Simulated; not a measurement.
# Honeycomb BeS monolayer in a perpendicular field

Wanted: the out-of-plane response of the honeycomb BeS monolayer. A positive field points along +c.

Method: plane-wave DFT, PBE-D3(BJ), built-in PAW (set soft_1); PAW set soft_1.

Report form: the programs' logs are mostly left out.

### Step 1. The starting structure

The cell holds 2 atoms: 1 S and 1 Be. Cell: a = 3.460 Å, b = 3.460 Å, c = 31.000 Å, α = 90.0°, β = 90.0°, γ = 120.0°. Vacuum lies along c.

### Step 2. Relaxing the slab

The starting cell is a guess, so the in-plane lattice and the atoms are relaxed first, with the slab cut off from its images along the normal.

The input, input.yaml:

```yaml
crystal:
  lattice:
    - [3.46, 0.0, 0.0]
    - [-1.73, 2.9964478971, 0.0]
    - [0.0, 0.0, 31.0]
  atoms:
    - { symbol: S, position: [0.6666666667, 0.3333333333, 0.5] }
    - { symbol: Be, position: [0.3333333333, 0.6666666667, 0.5] }
  periodic: [true, true, false]
kpoints:
  mp_grid: { grid: [12, 12, 1] }
hamiltonian:
  xc: pbe
  dispersion: d3bj
  pseudopotentials: { kind: paw, paw: { folder: soft_1 } }
scf:
  occupations: { method: fermi_dirac, width: 0.05 }
  convergence: { dr2_threshold: 1.0e-09 }
relax:
  f_tol: 0.004
  max_steps: 90
  cell: {}
output:
  write_potential: true
  write_density: true
  volumetric_format: npy
```

Command:

```
dft run input.yaml --threads 2 --pin off --max-ram 3072MiB --backend cpu --events-out ev --progress --plain --runs-dir out
```

Wall time 12 s (2 threads of Arm Neoverse V1, shared host); peak memory 0.45 GiB.

Step by step:

```
step  energy less that of the first step (eV)  largest force component (eV/Å)  volume (Å³)
   1                                   0.0000                          0.0000       321.40
   2                                  -0.0015                          0.0000       319.91
   3                                  -0.0022                          0.0000       317.79
  4*                                  -0.0022                          0.0000       317.79
```

Relaxation steps marked * repeat the geometry before them on a plane-wave basis chosen anew for their cell, so energy and pressure can jump there.

The run keeps the 12 symmetry operations that it works with, so distortions that break them were not tested.

```
cell as run  before  after  change
      a (Å)   3.460  3.440  -0.6 %
      b (Å)   3.460  3.440  -0.6 %
```

The relaxed structure:

```
S Be
1.0
     3.44049    0.00000    0.00000
    -1.72025    2.97955    0.00000
     0.00000    0.00000   31.00000
S Be
1 1
Direct
  0.66667 0.33333 0.50000
  0.33333 0.66667 0.50000
```

This step gave:

```yaml
gap_on_the_k_mesh: 4.478 eV
```

The lattice constant a goes from 3.460 to 3.440 Å.

### Step 3. Atoms held, field 0

A sawtooth potential applies the field, turning back in the middle of the vacuum. With the dipole correction the typed value is the field outside the slab. The induced dipole is small, so the SCF threshold is tight.

The cell differs from the one that the last finished run ended in (c 31.000 → 18.000 Å).

The input, input.yaml:

```yaml
crystal:
  lattice:
    - [3.4404929887, 0.0, 0.0]
    - [-1.7202464944, 2.9795543298, 0.0]
    - [0.0, 0.0, 18.0]
  atoms:
    - { symbol: S, position: [0.6666666667, 0.3333333333, 0.5] }
    - { symbol: Be, position: [0.3333333333, 0.6666666667, 0.5] }
kpoints:
  mp_grid: { grid: [18, 18, 1] }
  band_path:
    path: [[0, 0, 0], [0.5, 0, 0], [0.33333333, 0.33333333, 0], [0, 0, 0]]
    npoints: 16
hamiltonian:
  xc: pbe
  dispersion: d3bj
  pseudopotentials: { kind: paw, paw: { folder: soft_1 } }
scf:
  occupations: { method: fermi_dirac, width: 0.02585 }
  convergence: { dr2_threshold: 1.0e-10 }
efield:
  axis: 3
  dipole_correction: true
  ramp_position: 0.97
  ramp_width: 0.06
  amplitude: 0
output:
  dos: { projected: true, e_range: [-6, 5] }
  write_potential: true
  write_density: true
  volumetric_format: npy
  elf: true
```

The job ended after 5.8 s (2 threads; peak memory 0.43 GiB; 11 s of CPU time).

Numbers from this step:

```yaml
dipole_along_the_normal: -3.11e-7 e·Å
gap_along_the_path: 4.478 eV
smallest_direct_gap_along_the_path: 4.616 eV
ionisation_energy_upper_face: 6.423 eV
electron_affinity_upper_face: 1.945 eV
gap_the_smaller_of_path_and_mesh: 4.478 eV
```

Running mean over a fixed 2.7 Å (it still follows the layers) of the planar mean; the ramp of the sawtooth is left out. Electron's electrostatic potential energy less the Fermi level against z:

```
z (Å)  electron's electrostatic potential energy less the Fermi level (eV)
 2.88                                                                 4.19
 3.31                                                                 4.19
 3.74                                                                 4.19
 4.18                                                                 4.19
 4.61                                                                 4.19
 5.04                                                                 4.18
 5.47                                                                 4.18
 5.90                                                                 4.15
 6.19                                                                 4.09
 6.62                                                                 3.84
 7.06                                                                 2.93
 7.49                                                                0.640
 7.92                                                                -2.14
 8.35                                                                -3.96
 8.78                                                                -4.51
 9.22                                                                -4.51
 9.65                                                                -3.96
10.08                                                                -2.14
10.51                                                                0.640
10.94                                                                 2.93
11.38                                                                 3.84
11.81                                                                 4.09
12.10                                                                 4.15
12.53                                                                 4.18
12.96                                                                 4.18
13.39                                                                 4.19
13.82                                                                 4.19
14.26                                                                 4.19
14.69                                                                 4.19
15.12                                                                 4.19
```

The density of states has structure finer than the step of the table below, so its rows give means over 0.25 eV, whole bins alone (the curve runs from -6 to 4.04 eV). Peaks (eV: height): -4.210: 3.00, -3.850: 2.63, -3.490: 2.17, -2.550: 2.69, 2.380: 2.70, 3.430: 2.94, 4.010: 1.58.

Density of states against energy, zero at the Fermi level of the run, which the smearing sets inside the gap; means over each step:

energy (eV), density of states (states/eV a cell) and a bar:
```
    -5.75       0.77 ##########
    -5.50       0.81 ##########
    -5.25       0.85 ###########
    -5.00       0.91 ############
    -4.75       1.00 #############
    -4.50       1.19 ###############
    -4.25       2.28 #############################
    -4.00       1.53 ####################
    -3.75       1.71 ######################
    -3.50       1.55 ####################
    -3.25       1.45 ###################
    -3.00       1.51 ###################
    -2.75       1.44 ##################
    -2.50       1.83 ########################
    -2.25       0.60 ########
    -2.00       0.00 
    -1.75       0.00 
    -1.50       0.00 
    -1.25       0.00 
    -1.00       0.00 
    -0.75       0.00 
    -0.50       0.00 
    -0.25       0.00 
     0.00       0.00 
     0.25       0.00 
     0.50       0.00 
     0.75       0.00 
     1.00       0.00 
     1.25       0.00 
     1.50       0.00 
     1.75       0.00 
     2.00       0.00 
     2.25       0.64 ########
     2.50       1.69 ######################
     2.75       0.95 ############
     3.00       1.01 #############
     3.25       1.45 ###################
     3.50       2.33 ##############################
     3.75       1.49 ###################
```

The projected DOS per atom has structure finer than the step of the table below, so its rows give means over 0.25 eV, whole bins alone (the curve runs from -5.96 to 4.03 eV). Peaks (eV: height): -4.250: 1.28, -3.800: 1.13, -3.530: 0.827, -2.540: 1.23, 3.400: 0.526.

Layers: BeS from below. Table of projected DOS per atom by energy from the Fermi level; means over each step:

```
energy from the Fermi level (eV)  projected DOS per atom (states/eV)
                           -5.75                               0.373
                           -5.50                               0.391
                           -5.25                               0.409
                           -5.00                               0.437
                           -4.75                               0.476
                           -4.50                               0.569
                           -4.25                                1.04
                           -4.00                               0.774
                           -3.75                               0.783
                           -3.50                               0.711
                           -3.25                               0.687
                           -3.00                               0.704
                           -2.75                               0.701
                           -2.50                               0.905
                           -2.25                               0.308
                           -2.00                                   0
                           -1.75                                   0
                           -1.50                                   0
                           -1.25                                   0
                           -1.00                                   0
                           -0.75                                   0
                           -0.50                                   0
                           -0.25                                   0
                            0.00                                   0
                            0.25                                   0
                            0.50                                   0
                            0.75                                   0
                            1.00                                   0
                            1.25                                   0
                            1.50                                   0
                            1.75                                   0
                            2.00                                   0
                            2.25                             0.00521
                            2.50                              0.0134
                            2.75                              0.0409
                            3.00                               0.111
                            3.25                               0.257
                            3.50                               0.429
                            3.75                               0.227
```

Electronic bands along the path, in eV, zero at the Fermi level of the run, which the smearing sets inside the gap:

```
  point  band 2  band 3  band 4  band 5  band 6  band 7  band 8
      Γ   -4.32   -2.78   -2.78    2.77    3.97    4.24    4.36
halfway   -5.00   -3.61   -3.60    3.45    4.22    4.32    5.41
      M   -6.76   -4.20   -2.54    2.24    3.25    6.96    7.38
halfway   -6.57   -4.95   -2.41    2.34    4.70    6.82    7.21
      K   -6.10   -5.93   -2.24    2.38    5.86    7.27    7.50
halfway   -5.25   -4.10   -3.40    3.96    4.27    4.78    5.64
      Γ   -4.32   -2.78   -2.78    2.77    3.97    4.24    4.36
```

Valence density in the ca plane at fractional y = 0.333, with atoms of S within 0.2 Å of it. It is the smooth field of the valence electrons, not physical close to the nuclei.

Values in units of 1e-1 e/Å³, 5 rows by 16 columns, each cell a mean:
```
0.0 0.0 0.0 0.0 0.0 0.0 0.4 5.8 7.1 0.7 0.0 0.0 0.0 0.0 0.0 0.0
0.0 0.0 0.0 0.0 0.0 0.0 0.6 7.3 7.4 1.1 0.0 0.0 0.0 0.0 0.0 0.0
0.0 0.0 0.0 0.0 0.0 0.0 0.4 6.0 7.3 0.7 0.0 0.0 0.0 0.0 0.0 0.0
0.0 0.0 0.0 0.0 0.0 0.0 0.2 1.7 2.1 0.3 0.0 0.0 0.0 0.0 0.0 0.0
0.0 0.0 0.0 0.0 0.0 0.0 0.1 1.6 2.0 0.2 0.0 0.0 0.0 0.0 0.0 0.0
```
Columns run along c (18.0 Å), rows up along a (3.4 Å). Atoms in or near the plane, at fractional coordinates: S at (0.50, 0.67).

ELF in the ca plane at fractional y = 0.333, with atoms of S within 0.2 Å of it. It is the smooth field of the valence electrons, not physical close to the nuclei.

Ten even steps from '0' (0.00) to '9' (0.87), each cell a mean:
```
00000000000000000258999986410000000000000000
00000000000000002479964898631000000000000000
00000000000000002589920698631000000000000000
00000000000000002479965898531000000000000000
00000000000000000257999986310000000000000000
00000000000000000013567642100000000000000000
00000000000000000001233210000000000000000000
00000000000000000013677652100000000000000000
```
Columns run along c (18.0 Å), rows up along a (3.4 Å). Atoms in or near the plane, at fractional coordinates: S at (0.50, 0.67).

Electrostatic potential energy in the ca plane at fractional y = 0.333, with atoms of S within 0.2 Å of it. With pseudopotentials it is smooth inside the atoms' cores, unlike the true potential.

Ten even steps from '0' (-23 eV) to '9' (2 eV), each cell a mean:
```
99999999999999999999732589999999999999999999
99999999999999999998200069999999999999999999
99999999999999999997000049999999999999999999
99999999999999999998300069999999999999999999
99999999999999999999743689999999999999999999
99999999999999999999877899999999999999999999
99999999999999999999877889999999999999999999
99999999999999999999877899999999999999999999
```
Columns run along c (18.0 Å; values clipped at the 3rd and 97th percentile), rows up along a (3.4 Å). Atoms in or near the plane, at fractional coordinates: S at (0.50, 0.67).

The gap is 4.48 eV, with the valence edge 6.42 eV and the conduction edge 1.94 eV under the upper vacuum level.

### Step 4. Single point, field 0.1 V/Å

input.yaml, as its differences from that of step 3:

```diff
@@ -23,7 +23,6 @@
   dipole_correction: true
-  ramp_position: 0.97
-  ramp_width: 0.06
-  amplitude: 0
+  ramp_position: 0.9306
+  ramp_width: 0.1389
+  amplitude: 0.1
 output:
-  dos: { projected: true, e_range: [-6, 5] }
   write_potential: true
@@ -31,2 +30 @@
   volumetric_format: npy
-  elf: true
```

It took 5.8 s on 2 threads; peak memory 0.4 GiB.

The dipole is 0.0142 e·Å, and the gap 4.477 eV.

### Step 5. Single point, field -0.1 V/Å

input.yaml, as its differences from that of step 4:

```diff
@@ -25,3 +25,3 @@
   ramp_width: 0.1389
-  amplitude: 0.1
+  amplitude: -0.1
 output:
```

Wall time 5.8 s (2 threads); peak memory 0.4 GiB.

The dipole is -0.0142 e·Å, and the gap 4.477 eV.

### Step 6. Response, atoms held

This step: plane-wave DFT, PBE-D3(BJ), built-in PAW (set soft_1); response to a field along the normal, atoms held; PAW set soft_1.

The dipoles give the slope, and the difference of two potentials shows where the field is screened.

This step gave:

```
equivalent conductor thickness p/(ε₀AE) : 2.511 Å
distance between the outer atoms        : 0 Å
```

Dipole of the cell against applied field:

```
applied field (V/Å)  dipole of the cell (e·Å)
            -0.1000                   -0.0142
             0.0000                   -3.1e-7
             0.1000                    0.0142
```

Local field over the applied field, running mean. From the potentials at -0.1 and 0.1 V/Å; running mean over 2.5 Å. Table of local field over applied field by z:

```
z (Å)  local field over applied field
 4.03                           1.000
 4.32                           0.999
 4.61                           0.998
 4.90                           0.997
 5.04                           0.995
 5.33                           0.991
 5.62                           0.983
 5.90                           0.968
 6.19                           0.942
 6.48                           0.900
 6.77                           0.837
 7.06                           0.751
 7.20                           0.702
 7.49                           0.599
 7.78                           0.496
 8.06                           0.397
 8.35                           0.306
 8.64                           0.238
 8.93                           0.205
 9.07                           0.205
 9.36                           0.238
 9.65                           0.306
 9.94                           0.397
10.22                           0.496
10.51                           0.599
10.80                           0.702
10.94                           0.751
11.23                           0.837
11.52                           0.900
11.81                           0.942
12.10                           0.968
12.38                           0.983
12.67                           0.991
12.96                           0.995
13.10                           0.997
13.39                           0.998
13.68                           0.999
13.97                           1.000
```

Electrons, planar mean, per unit field. The induced electron density by z:

z (Å), induced electron density (e/Å³ per V/Å) and a bar from the least value:
```
      4.5    0.00000 ###############
      5.0    0.00002 ###############
      5.5    0.00006 ###############
      6.0    0.00018 ################
      6.5    0.00053 #################
      7.0    0.00137 ####################
      7.5    0.00294 ##########################
      8.0    0.00387 ##############################
      8.5    0.00133 ####################
      9.0    0.00000 ###############
      9.5   -0.00133 ##########
     10.0   -0.00387 
     10.5   -0.00294 ####
     11.0   -0.00137 ##########
     11.5   -0.00053 #############
     12.0   -0.00018 ##############
     12.5   -0.00006 ###############
     13.0   -0.00002 ###############
     13.5    0.00000 ###############
```

The smaller of the gaps on the path and on the k-mesh, counted as 0 under 0.03 eV; in a wide-gap layer a fall can come from a state in the tilted vacuum. The gap stays at 4.48 eV for applied field from -0.1 to 0.1 V/Å.

By hand: between -0.1 and 0.1 V/Å the dipole changes by 0.02845 e·Å, a slope of 0.1422 e·Å²/V. A perfect conductor of thickness t has p = ε₀AEt, so t = 180.95 × 0.1422 / 10.251 = 2.51 Å (e/ε₀ = 180.95 V·Å, A in Å²).

The induced dipole is that of a conductor 2.51 Å thick.

### Step 7. Summary of results

```
gap without field                          : 4.48 eV
ionisation energy, upper face              : 6.42 eV
electron affinity, upper face              : 1.94 eV
equivalent conductor thickness, atoms held : 2.51 Å
```

**Reading.** The induced dipole equals that of a perfect conductor 2.51 Å thick, for a flat layer of atoms; an out-of-plane ε follows only once a thickness t is chosen, by 1 − 1/ε = 2.51 Å / t. The gap stays within 0.01 eV of 4.48 eV over the fields run, up to 0.1 V/Å in size. Semilocal functionals give gaps that are too small, and excitons are not included.

[Logs are printed without paths, hosts, clocks, repeated set-up lines and the standing remarks that a program may print on its own settings, such as how far it seeks lower states.]

[Hosts, paths, dates, database ids (printed as entryN), source tags and the programs' standing remarks are cut or masked in the printed files.]

[Maps of the electrostatic potential energy from the program leave out the sawtooth potential of an applied field or a dipole correction, so their vacuum need not be flat; planar profiles and work functions include it.]

[The density of states shown here was stored with 400 of the rows of the run's finer table, so its peaks can read low, often by over a quarter, or be missed, and its means over a window can be off by a tenth or more.]
